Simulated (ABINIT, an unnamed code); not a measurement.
**Quasiparticle gap of ZnCdTeSe (zincblende [001] superlattice) (Pmm2) in ABINIT**

Wanted: ground state, empty states, screening and self-energy for ZnCdTeSe (zincblende [001] superlattice) (Pmm2).

Calculated with ABINIT 10.8.3; LDA and many-body steps on it, plane waves.

The structure was built from a prototype and need not be the compound's stable phase.

### 1. Set-up

The structure is orthorhombic, space group Pmm2 (No. 25). The conventional cell has a = 4.207 Å, b = 4.255 Å, c = 6.018 Å, α = 90.00°, β = 90.00°, γ = 90.00°. Cd has 2 Se at 2.61 Å and 2 Te at 2.74 Å nearest. Se has 2 Zn at 2.46 Å and 2 Cd at 2.61 Å nearest. Nearest to Zn lie 2 Se at 2.46 Å and 2 Te at 2.58 Å. Nearest to Te lie 2 Zn at 2.58 Å and 2 Cd at 2.74 Å. It derives from CdSe. Farther neighbours and most contacts between anions are not listed.

The structure was relaxed with LDA. The structure type comes from a generator and need not be one that this composition takes. The runs that relaxed it are not among those shown. Spin-orbit coupling is left out unless a step names it.

### 2. Ground state

This step: ABINIT 10.8.3; DFT, LDA, plane waves, norm-conserving pseudopotentials.

The ground-state density comes first.

run.abi

```
acell 3*1.0 Angstrom
rprim 
  4.255382961394 0.000000000000 0.000000000000
  0.000000000000 4.206841292762 0.000000000000
  0.000000000000 0.000000000000 6.017789076836
ntypat 4
znucl 48 34 30 52
natom 4
typat 1 2 3 4
xred 
  0.000000000000 0.000000000000 0.143895198436
  0.500000000000 0.000000000000 0.394773256950
  0.500000000000 0.500000000000 0.608127872550
  0.000000000000 0.500000000000 0.851553511565
pp_dirpath "pseudos"
pseudos "Cd.upf, Se.upf, Zn.upf, Te.upf"
ecut 48
ngkpt 4 4 4
nshiftk 1
shiftk 0 0 0
kptopt 1
chksymbreak 0
nband 50
occopt 1
tolvrs 1e-08
nstep 60
prtwf 0
optforces 0
optstress 0
indata_prefix "in"
outdata_prefix "out"
tmpdata_prefix "tmp"
```

Command:

```
OMP_NUM_THREADS=1 mpirun -n 4 abinit run.abi > log
```

Numbers of over 12 decimals in the logs are rounded to 6 here.

The log of the run:

```text
.Version 10.8.3 of ABINIT. v10.8.2 released Aug 2026.

 Symmetries : space group Pm m 2 (# 25); Bravais oP (primitive ortho.)
================================================================================
 Values of the parameters that define the memory need of the present run
     intxc =       0    ionmov =       0      iscf =       7    lmnmax =       6
     lnmax =       6     mgfft =      72  mpssoang =       3    mqgrid =    3547
     natom =       4  nloc_mem =       1    nspden =       1   nspinor =       1
    nsppol =       1      nsym =       4    n1xccc =    2501    ntypat =       4
    occopt =       1   xclevel =       1
-    mband =          50        mffmem =           1         mkmem =           7
       mpw =       11595          nfft =      194400          nkpt =          27
================================================================================
  Rough estimation (10% accuracy) of disk space for files :
================================================================================

--------------------------------------------------------------------------------
------------- Echo of variables that govern the present computation ------------
--------------------------------------------------------------------------------
 -outvars: echo values of preprocessed input variables --------
            acell      1.8897261259E+00  1.8897261259E+00  1.8897261259E+00 Bohr

      chksymbreak           0
             ecut      4.80000000E+01 Hartree
-          fftalg         312

              ixc       -1012
              kpt      0.00000000E+00  0.00000000E+00  0.00000000E+00
                       2.50000000E-01  0.00000000E+00  0.00000000E+00
                       5.00000000E-01  0.00000000E+00  0.00000000E+00
                       0.00000000E+00  2.50000000E-01  0.00000000E+00
                       2.50000000E-01  2.50000000E-01  0.00000000E+00
                       5.00000000E-01  2.50000000E-01  0.00000000E+00
                       0.00000000E+00  5.00000000E-01  0.00000000E+00
                       2.50000000E-01  5.00000000E-01  0.00000000E+00
                       5.00000000E-01  5.00000000E-01  0.00000000E+00
   [... 16 further rows ...]
                       2.50000000E-01  5.00000000E-01  5.00000000E-01
                       5.00000000E-01  5.00000000E-01  5.00000000E-01
         kptrlatt        4    0    0      0    4    0      0    0    4
          kptrlen      3.17991116E+01
P           mkmem           7
            natom           4
            nband          50
            ngfft          54      50      72
             nkpt          27
            nstep          60
             nsym           4
           ntypat           4
              occ      2.000000  2.000000  2.000000  2.000000  2.000000  2.000000
                       2.000000  2.000000  2.000000  2.000000  2.000000  2.000000
                       2.000000  2.000000  2.000000  2.000000  2.000000  2.000000
                       2.000000  2.000000  2.000000  2.000000  2.000000  2.000000
                       2.000000  2.000000  2.000000  2.000000  2.000000  2.000000
                       2.000000  2.000000  2.000000  2.000000  2.000000  2.000000
                       2.000000  2.000000  2.000000  2.000000  2.000000  2.000000
                       2.000000  2.000000  0.000000  0.000000  0.000000  0.000000
                       0.000000  0.000000
        optforces           0
        optstress           0
            prtwf           0
            rprim      4.2553829614E+00  0.0000000000E+00  0.0000000000E+00
[...]
spgroup          25

           tolvrs      1.00000000E-08

             xred      0.0000000000E+00  0.0000000000E+00  1.4389519844E-01
[...]
znucl       48.00000   34.00000   30.00000   52.00000

================================================================================

 chkinp: Checking input parameters for consistency.

================================================================================
== DATASET  1 ==================================================================
-   mpi_nproc: 4, omp_nthreads: 1 (-1 if OMP is not activated)

--- !DatasetInfo
iteration_state: {dtset: 1, }
dimensions: {natom: 4, nkpt: 27, mband: 50, nsppol: 1, nspinor: 1, nspden: 1, mpw: 11595, }
cutoff_energies: {ecut:  48.0, pawecutdg:  -1.0, }
electrons: {nelect:   8.80000000E+01, charge:   0.00000000E+00, occopt:   1.00000000E+00, tsmear:   1.00000000E-02, }

 Real(R)+Recip(G) space primitive vectors, cartesian coordinates (Bohr,Bohr^-1):
 R(1)=  8.0415084  0.0000000  0.0000000  G(1)=  0.1243548  0.0000000  0.0000000
 R(2)=  0.0000000  7.9497779  0.0000000  G(2)=  0.0000000  0.1257897  0.0000000
 R(3)=  0.0000000  0.0000000 11.3719732  G(3)=  0.0000000  0.0000000  0.0879355
 Unit cell volume ucvol=  7.2698984E+02 bohr^3
 Angles (23,13,12)=  9.00000000E+01  9.00000000E+01  9.00000000E+01 degrees

 getcut: wavevector=  0.0000  0.0000  0.0000  ngfft=  54  50  72
         ecut(hartree)=     48.000   => boxcut(ratio)=   2.01664

--- Pseudopotential description ------------------------------------------------
- Cd Generated using ONCVPSP code by D. R. Hamann
- 48.00000  20.00000  180309                  znucl, zion, pspdat
12 -1012 2 -1 1336                            pspcod,pspxc,lmax,lloc,mmax
     nproj     2     2     2
[...]
--- l  ekb(1:nproj) -->
[...]
pspatm: atomic psp has been read  and splines computed

- Zn Generated using ONCVPSP code by D. R. Hamann
- 30.00000  20.00000  180309                  znucl, zion, pspdat
12 -1012 2 -1 1296                            pspcod,pspxc,lmax,lloc,mmax
     nproj     2     2     2
  pspatm : epsatm=   26.73031766
         --- l  ekb(1:nproj) -->
[...]
pspatm: atomic psp has been read  and splines computed

- Te Generated using ONCVPSP code by D. R. Hamann
- 52.00000  24.00000  180309                  znucl, zion, pspdat
12 -1012 2 -1 1278                            pspcod,pspxc,lmax,lloc,mmax
     nproj     2     2     2
  pspatm : epsatm=   29.40961451
         --- l  ekb(1:nproj) -->
[...]
pspatm: atomic psp has been read  and splines computed

   9.27598125E+03                                ecore*ucvol(ha*bohr**3)
--------------------------------------------------------------------------------

_setup2: Arith. and geom. avg. npw (full set) are   11546.359   11546.343

================================================================================

--- !BeginCycle
iteration_state: {dtset: 1, }
solver: {iscf: 7, nstep: 60, nline: 4, wfoptalg: 0, }
tolerances: {tolvrs: 1.00E-08, }

     iter   Etot(hartree)      deltaE(h)  residm     vres2
 ETOT  1  -970.89637257448    -9.709E+02 1.505E+01 1.040E+05
 ETOT  2  -986.51522309794    -1.562E+01 3.457E+00 1.878E+05
 ETOT  3  -1002.9435584394    -1.643E+01 1.432E+00 3.281E+04
 ETOT  4  -1005.4114776330    -2.468E+00 3.156E-01 1.201E+04
 ETOT  5  -1005.8516145524    -4.401E-01 1.791E-01 8.203E+03
 ETOT  6  -1006.2657658520    -4.142E-01 1.927E-02 4.295E+03
 ETOT  7  -1006.5068449750    -2.411E-01 7.692E-03 2.023E+03
 ETOT  8  -1006.5875003935    -8.066E-02 3.322E-02 1.221E+03
 ETOT  9  -1006.7147061728    -1.272E-01 5.765E-03 4.634E+01
 ETOT 10  -1006.7185320722    -3.826E-03 3.516E-03 2.274E+00
[...]
ETOT 15  -1006.7186956221    -2.045E-07 1.142E-03 1.139E-04
 ETOT 16  -1006.7186956301    -7.965E-09 1.293E-03 3.510E-06
 ETOT 17  -1006.7186956306    -5.125E-10 1.130E-03 3.690E-07
 ETOT 18  -1006.7186956307    -1.119E-10 9.620E-04 4.179E-08
 ETOT 19  -1006.7186956306     6.401E-11 6.378E-04 2.438E-09

 At SCF step   19       vres2   =  2.44E-09 < tolvrs=  1.00E-08 =>converged.

--- !ResultsGS
iteration_state: {dtset: 1, }
comment   : Summary of ground state results
lattice_vectors:
- [  8.0415084,   0.0000000,   0.0000000, ]
- [  0.0000000,   7.9497779,   0.0000000, ]
- [  0.0000000,   0.0000000,  11.3719732, ]
lattice_lengths: [   8.04151,    7.94978,   11.37197, ]
lattice_angles: [ 90.000,  90.000,  90.000, ] # degrees, (23, 13, 12)
lattice_volume:   7.2698984E+02
convergence: {deltae:  6.401E-11, res2:  2.438E-09, residm:  6.378E-04, diffor:  0.000E+00, }
etotal    :  -1.00671870E+03
entropy   :   0.00000000E+00
fermie    :   1.91786820E-01
cartesian_stress_tensor: null
pressure_GPa: null
xred      :
- [  0.0000E+00,   0.0000E+00,   1.4390E-01, Cd]
- [  5.0000E-01,   0.0000E+00,   3.9477E-01, Se]
- [  5.0000E-01,   5.0000E-01,   6.0813E-01, Zn]
- [  0.0000E+00,   5.0000E-01,   8.5155E-01, Te]
cartesian_forces: null
force_length_stats: {min: null, max: null, mean: null, }

 Integrated electronic density in atomic spheres:
 ------------------------------------------------
 Atom  Sphere_radius  Integrated_density
[...]
4        2.00000         19.99359011
================================================================================

 ----iterations are completed or convergence reached----

 Mean square residual over all n,k,spin=   63.895E-08; max=  63.778E-05
 reduced coordinates (array xred) for    4 atoms
       0.000000000000      0.000000000000      0.143895198436
       0.500000000000      0.000000000000      0.394773256950
       0.500000000000      0.500000000000      0.608127872550
       0.000000000000      0.500000000000      0.851553511565
 rms dE/dt=  0.0000E+00; max dE/dt=  0.0000E+00; dE/dt below (all hartree)
    1       0.000000000000      0.000000000000      0.000000000000
    2       0.000000000000      0.000000000000      0.000000000000
    3       0.000000000000      0.000000000000      0.000000000000
    4       0.000000000000      0.000000000000      0.000000000000

 cartesian coordinates (angstrom) at end:
    1      0.000000     0.000000     0.865931
    2      2.127691     0.000000     2.375662
    3      2.127691     2.103421     3.659585
    4      0.000000     2.103421     5.124469
 length scales=  1.889726125908  1.889726125908  1.889726125908 bohr
              =  1.000000000000  1.000000000000  1.000000000000 angstroms
 prteigrs : about to open file out_EIG
 Fermi (or HOMO) energy (hartree) =   0.19179   Average Vxc (hartree)=  -0.37056
 Eigenvalues (hartree) for nkpt=  27  k points:
 kpt#   1, nband= 50, wtk=  0.01563, kpt=  0.0000  0.0000  0.0000 (reduced coord)
  -7.40627   -5.62627   -5.20298   -5.20267   -5.20237   -4.40344   -3.79716   -3.79644
  -3.79596   -3.55835   -2.73602   -2.73592   -2.73520   -2.13130   -2.13051   -2.13041
  -1.55408   -1.55384   -1.55370   -1.55342   -1.55323   -1.13457   -1.13431   -1.13407
  -1.13336   -1.13298   -0.29601   -0.22503   -0.11810   -0.11632   -0.11192   -0.11002
  -0.10693   -0.06783   -0.06663   -0.06423   -0.05942   -0.05842    0.00713    0.09892
   0.10074    0.17883    0.18532    0.19179    0.20895    0.28179    0.29287    0.36991
   0.37176    0.37480
 prteigrs : prtvol=0 or 1, do not print more k-points.

--- !EnergyTerms
iteration_state     : {dtset: 1, }
comment             : Components of total free energy in Hartree
kinetic             :  3.93951180186176E+02
hartree             :  3.98842171020274E+02
xc                  : -1.15190265242344E+02
Ewald energy        : -4.61147472154348E+02
psp_core            :  1.27594372376747E+01
local_psp           : -1.08771071788056E+03
non_local_psp       : -1.48223028797499E+02
total_energy        : -1.00671869563063E+03
total_energy_eV     : -2.73942112678553E+04
band_energy         : -1.53694615509222E+02

== END DATASET(S) ==============================================================
================================================================================

 -outvars: echo values of variables after computation  --------
           etotal     -1.0067186956E+03
            nband          50
             nkpt          27
          spgroup          25
 [... the other variables as echoed above ...]

 Calculation completed.
```

Run time: 5.3 min. Hardware: 4 MPI ranks of Arm Neoverse V1, shared host; peak memory 0.64 GiB; 21 min of CPU time.

Numbers from this step:

```
total energy               : -27394.2113 eV
gap                        : 0.4669 eV
k of the valence top       : 0, 0, 0
k of the conduction bottom : 0, 0, 0
least direct gap           : 0.4669 eV
```

The gap is direct, at Γ.

[end of part 1 of 3]

[Paths, hosts, dates, memory and timing lines, banners, echoed tables and standing remarks are left out of the program output.]

[Logs are printed without paths, hosts, clocks, repeated set-up lines and the standing remarks that a program may print on its own settings, such as how far it seeks lower states.]

[Runs of the session that timed out or met a known fault of the program may be left out.]

[Hosts, paths, dates, database ids (printed as entryN), source tags and the programs' standing remarks are cut or masked in the printed files.]

[G0W0 gaps are taken among the corrected bands and points alone; a level outside them can change the order at an edge.]

[Where the unnamed code stands beside ABINIT at settings called matched, ABINIT's density can come from a denser mesh and the files from another edition; pairs whose starting gaps differed by over 0.03 eV were left out, so agreement reads better than it is.]
